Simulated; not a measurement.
# Stretching the linear Pr chain, moments started antiparallel, part 3 of 3

Wanted: energy, moment and open channels of the linear Pr chain, moments started antiparallel from 12 % compression to 30 % stretch.

DFT PBE, plane waves, PAW; relaxation of a chain's period (the session's first sound run).

So far, conductance of the lead as this run defines it (G₀): step 3 (At a set period, period over the relaxed period 0.88 …) 0.515; step 5 (period over the relaxed period 0.96, k-mesh 1×1×15) 2.41; step 6 (period over the relaxed period 1, k-mesh 1×1×15) 3.84; step 7 (period over the relaxed period 1.04, k-mesh 1×1×14) 3.70; step 8 (period over the relaxed period 1.08, k-mesh 1×1×14) 3.14. Also absolute moment (μB): step 2 (relaxing the period) 4.50; step 3 3.57; step 7 4.69; step 8 4.88.

In doubt: warnings of the run leave room for a lower electronic state, so energies may not be the lowest and differences between runs may mislead; a part-filled 4f shell, where there is one, can sit in one of many states, so energies may not be the lowest and differences between runs may mislead.

### Step 9. The chain at a fixed length, period over the relaxed period 1.13, k-mesh 1×1×13

Level of this step: DFT PBE, plane waves, PAW; channels and complex bands of a perfect chain.

The period is set to 1.13 times the relaxed one: longer bonds narrow the bands.

The cell differs from the one that the last finished run ended in (c 6.031 → 6.310 Å).

Contents of input.yaml:

```yaml
crystal:
  lattice:
    - [7.5, 0.0, 0.0]
    - [0.0, 7.5, 0.0]
    - [0.0, 0.0, 6.3101887513]
  atoms:
    - { symbol: Pr, position: [0.5, 0.5, 0.0], spin: 2.17 }
    - { symbol: Pr, position: [0.5, 0.5, 0.5], spin: -2.17 }
magnetization:
  spin_polarized: true
kpoints:
  mp_grid: { grid: [1, 1, 13] }
scf:
  occupations: { method: fermi_dirac, width: 0.05 }
hamiltonian:
  xc: pbe
output:
  transmission:
    e_range: [-2, 2]
    de: 0.035
    kmesh: [1, 1]
    reduced_basis: true
    leads: [[0, 0]]
  stress: true
```

Launch:

```sh
> dft run input.yaml --threads 4 --pin off --max-ram 8192MiB --backend cpu --events-out ev --progress --plain --runs-dir out
```

Numbers of over 12 decimals in the logs are rounded to 6 here.

Log:

```text
[...]
Crystal: 2 atoms, lattice volume = 354.948 Å³
Basis set: ecut = 420 eV, 6941 PW (Γ)
Bands: 30, of which v1, the nominal top of the filled ones, is band 13 counted from 1 (12 counted from 0)
Symmetry: 16 space group operations
[...]
k-points: 7 of 13
[...]
Starting moments: Σ|m| = 4.34 μB on 2 of 2 sites
[...]
--- Transmission ---
  basis      : 497 plane waves across, 8 finite elements along
  points     : 1, standing for a mesh of 1 x 1
[...]
crystal 0  : Pr2, at the sites [0, 0], period 6.3102 Å: whole cells are its period
[...]
filled         : 15.3 meV over the level at which it is neutral
    channels       : 4.000000e0 up, 4.000000e0 down
[...]
[key lines of the parts left out:]
SCF converged after 23 iterations
Magnetization: 0.0003 μB (13.0001 up, 12.9999 down)
Free energy (F): -13864.610684 eV
Fermi energy:    0.117247 eV
P = ⅓ Tr σ = -0.8100 GPa (-8.100 kbar)
```

Wall time 2.2 min (4 threads of Arm Neoverse V2, shared host); peak memory 0.84 GiB.

Table of open channels of the lead by energy, zero at the Fermi level:

```
energy (eV)  spin up  spin down
     -1.615        0          0
     -1.405        1          1
     -1.195        1          1
     -0.985        1          1
     -0.810        1          1
     -0.600        1          1
     -0.390        3          3
     -0.215        1          1
     -0.005        4          4
      0.205        4          4
      0.415        4          4
      0.590        5          5
      0.800        1          1
      1.010        1          1
      1.185        2          2
      1.395        3          3
      1.605        2          2
      1.815        4          4
```

At the computed energy nearest the Fermi level there are 4 spin-up and 4 spin-down channels, and the thermal average gives 3.62 G₀. The change of length costs 0.172 eV a cell and leaves an absolute moment of 5.01 μB a cell.

Between step 3 and this run (period over the relaxed period 1.13 and k-mesh 1×1×13) the value for the conductance of the lead as this run defines it moves from 0.515 G₀ to 3.62 G₀ (+602 %).

### Step 10. At a set period, period over the relaxed period 1.2, k-mesh 1×1×12

The period is set to 1.2 times the relaxed one: longer bonds narrow the bands.

The cell differs from the one that the last finished run ended in (c 6.310 → 6.701 Å).

input.yaml, as its differences from that of step 9:

```diff
@@ -4,3 +4,3 @@
     - [0.0, 7.5, 0.0]
-    - [0.0, 0.0, 6.3101887513]
+    - [0.0, 0.0, 6.7010853996]
   atoms:
@@ -11,3 +11,3 @@
 kpoints:
-  mp_grid: { grid: [1, 1, 13] }
+  mp_grid: { grid: [1, 1, 12] }
 scf:
```

Log:

```text
[...]
Crystal: 2 atoms, lattice volume = 376.936 Å³
Basis set: ecut = 420 eV, 7383 PW (Γ)
Bands: 30, of which v1, the nominal top of the filled ones, is band 13 counted from 1 (12 counted from 0)
Symmetry: 16 space group operations
[...]
k-points: 7 of 12
[...]
Starting moments: Σ|m| = 4.34 μB on 2 of 2 sites
[...]
--- Transmission ---
  basis      : 497 plane waves across, 9 finite elements along
  points     : 1, standing for a mesh of 1 x 1
[...]
crystal 0  : Pr2, at the sites [0, 0], period 6.7011 Å: whole cells are its period
[...]
filled         : 27.1 meV over the level at which it is neutral
    channels       : 1.000000e0 up, 4.000000e0 down
[...]
[key lines of the parts left out:]
SCF converged after 2 iterations
Magnetization: -2.2691 μB (11.8654 up, 14.1346 down)
Free energy (F): -13864.455304 eV
Fermi energy:    0.100753 eV
P = ⅓ Tr σ = -0.5975 GPa (-5.975 kbar)
```

Wall time 4.9 min (4 threads); peak memory 0.88 GiB; 18 min of CPU time.

At the computed energy nearest the Fermi level there are 1 spin-up and 4 spin-down channels, and the thermal average gives 2.51 G₀. The change of length costs 0.339 eV a cell and leaves an absolute moment of 6.65 μB a cell.

For the conductance of the lead as this run defines it, step 3 gave 0.515 G₀; this run, with period over the relaxed period 1.2 and k-mesh 1×1×12, gives 2.51 G₀ (+388 %).

### Step 11. At a set period, period over the relaxed period 1.3, k-mesh 1×1×12

The period is set to 1.3 times the relaxed one: longer bonds narrow the bands.

The cell differs from the one that the last finished run ended in (c 6.701 → 7.260 Å).

input.yaml, as its differences from that of step 10:

```diff
@@ -4,3 +4,3 @@
     - [0.0, 7.5, 0.0]
-    - [0.0, 0.0, 6.7010853996]
+    - [0.0, 0.0, 7.2595091829]
   atoms:
```

Log:

```text
[...]
Crystal: 2 atoms, lattice volume = 408.347 Å³
Basis set: ecut = 420 eV, 8009 PW (Γ)
Bands: 30, of which v1, the nominal top of the filled ones, is band 13 counted from 1 (12 counted from 0)
Symmetry: 16 space group operations
[...]
k-points: 7 of 12
[...]
Starting moments: Σ|m| = 4.34 μB on 2 of 2 sites
[...]
--- Transmission ---
  basis      : 497 plane waves across, 9 finite elements along
  points     : 1, standing for a mesh of 1 x 1
[...]
crystal 0  : Pr2, at the sites [0, 0], period 7.2595 Å: whole cells are its period
[...]
filled         : 32.8 meV over the level at which it is neutral
    channels       : 2.000000e0 up, 1.000000e0 down
[...]
[key lines of the parts left out:]
SCF converged after 166 iterations
Magnetization: 2.2158 μB (14.1079 up, 11.8921 down)
Free energy (F): -13864.327035 eV
Fermi energy:    -0.051327 eV
P = ⅓ Tr σ = -0.6832 GPa (-6.832 kbar)
```

Run time: 3.8 min. Hardware: 4 threads; peak memory 0.9 GiB.

Open channels of the lead against energy, zero at the Fermi level:

```
energy (eV)  spin up  spin down
     -2.000        1          0
     -1.790        1          0
     -1.615        1          0
     -1.405        1          1
     -1.195        1          1
     -0.985        1          1
     -0.810        1          1
     -0.600        1          1
     -0.390        3          0
     -0.215        2          1
     -0.005        2          1
      0.205        4          2
      0.415        3          2
      0.590        3          4
      0.800        3          3
      1.010        3          3
      1.185        3          0
      1.395        5          3
      1.605        3          3
      1.815        2          1
```

At the computed energy nearest the Fermi level there are 2 spin-up and 1 spin-down channels, and the thermal average gives 2.02 G₀. The change of length costs 0.463 eV a cell and leaves an absolute moment of 6.80 μB a cell.

### Step 12. Side by side

Times are for 4 threads of Arm Neoverse V2, shared host. The series side by side:

```csv
no.,period over the relaxed period,conductance of the lead as this run defines it (G₀),absolute moment (μB),energy at zero smearing less the lowest (eV),time,memory (GiB)
1,0.88,0.5153,3.573,0.3193,8 min,0.85
2,0.92,1.766,4.102,0.1016,3.7 min,0.84
3,0.96,2.408,4.428,0.02391,3.1 min,0.84
4,1,3.843,4.485,0,3.3 min,0.82
5,1.04,3.700,4.689,0.01156,3.5 min,0.83
6,1.08,3.144,4.883,0.06661,3.9 min,0.87
7,1.13,3.619,5.011,0.1721,2.2 min,0.84
8,1.2,2.515,6.650,0.3392,4.9 min,0.88
9,1.3,2.024,6.796,0.4634,3.8 min,0.9
```

### Step 13. A varied input

This step: DFT PBE, plane waves, PAW; channels and complex bands of a perfect chain; changed: output.transmission.e_range = [-80, 80], output.transmission.de = 5, scf.max_iter = 80.

The input of the run at the relaxed period is made doubtful on purpose.

input.yaml, as its differences from that of step 11:

```diff
@@ -4,3 +4,3 @@
     - [0.0, 7.5, 0.0]
-    - [0.0, 0.0, 7.2595091829]
+    - [0.0, 0.0, 5.584237833]
   atoms:
@@ -11,5 +11,6 @@
 kpoints:
-  mp_grid: { grid: [1, 1, 12] }
+  mp_grid: { grid: [1, 1, 15] }
 scf:
   occupations: { method: fermi_dirac, width: 0.05 }
+  max_iter: 80
 hamiltonian:
@@ -18,4 +19,4 @@
   transmission:
-    e_range: [-2, 2]
-    de: 0.035
+    e_range: [-80, 80]
+    de: 5
     kmesh: [1, 1]
```

Log:

```text
Error: inconsistent input (output.transmission.e_range, basis.ecutwfc): energies over 52 eV from the Fermi level are not served at this cutoff: ask for nearer ones, or raise it
```

Elapsed: 0.04 s, on 4 threads; peak memory 0.07 GiB.

The program refused the input before any cycle.

The program's message: “Error: inconsistent input (output.transmission.e_range, basis.ecutwfc): energies over 52 eV from the Fermi level are not served at this cutoff: ask for nearer ones, or raise it”

The change that led to it: output.transmission.e_range = [-80, 80] and output.transmission.de = 5.

### Step 14. Results

```yaml
relaxed_cell_length: 5.584 Å
conductance_at_period_x_0p88: 0.515 G₀
conductance_at_period_x_1p0: 3.84 G₀
conductance_at_period_x_1p13: 3.62 G₀
conductance_at_period_x_1p3: 2.02 G₀
absolute_moment_at_period_x_0p88: 3.57 μB
absolute_moment_at_period_x_1p0: 4.48 μB
absolute_moment_at_period_x_1p3: 6.80 μB
```

In words: The moment is 3.57 μB at the shortest period and 6.80 μB at the longest; it jumps by 1.64 μB between two neighbouring lengths, a change of magnetic state rather than a smooth growth. The conductance goes from 0.515 G₀ at the shortest period to 2.02 G₀ at the longest, while the magnetic state changes too. At the relaxed period it is a straight line with bonds of 2.79 Å, as the straight start enforces by symmetry. Transport is coherent and elastic here: the atoms are frozen, so scattering by vibrations plays no part. Spin-orbit coupling is left out, which matters for the bands of heavy atoms. The open f shell is treated without a Hubbard term, so its bands lie too near the Fermi level. No search over magnetic orders was made; another may lie lower. One term of the program's error estimate for a conductance, of a junction or of the perfect wire, reaches 14 % in this session. The program warns that another magnetic order came up in at least one run, so relaxation and transmission may not share one magnetic state, and it may not be the lowest. Conductances of a perfect chain off the multiples of half a G0 come from band edges within the thermal window; the square box also splits pairs of bands that an isolated chain keeps degenerate, which moves such edges.

[Logs are printed without paths, hosts, clocks, repeated set-up lines and the standing remarks that a program may print on its own settings, such as how far it seeks lower states.]

[Hosts, paths, dates, database ids (printed as entryN), source tags and the programs' standing remarks are cut or masked in the printed files.]
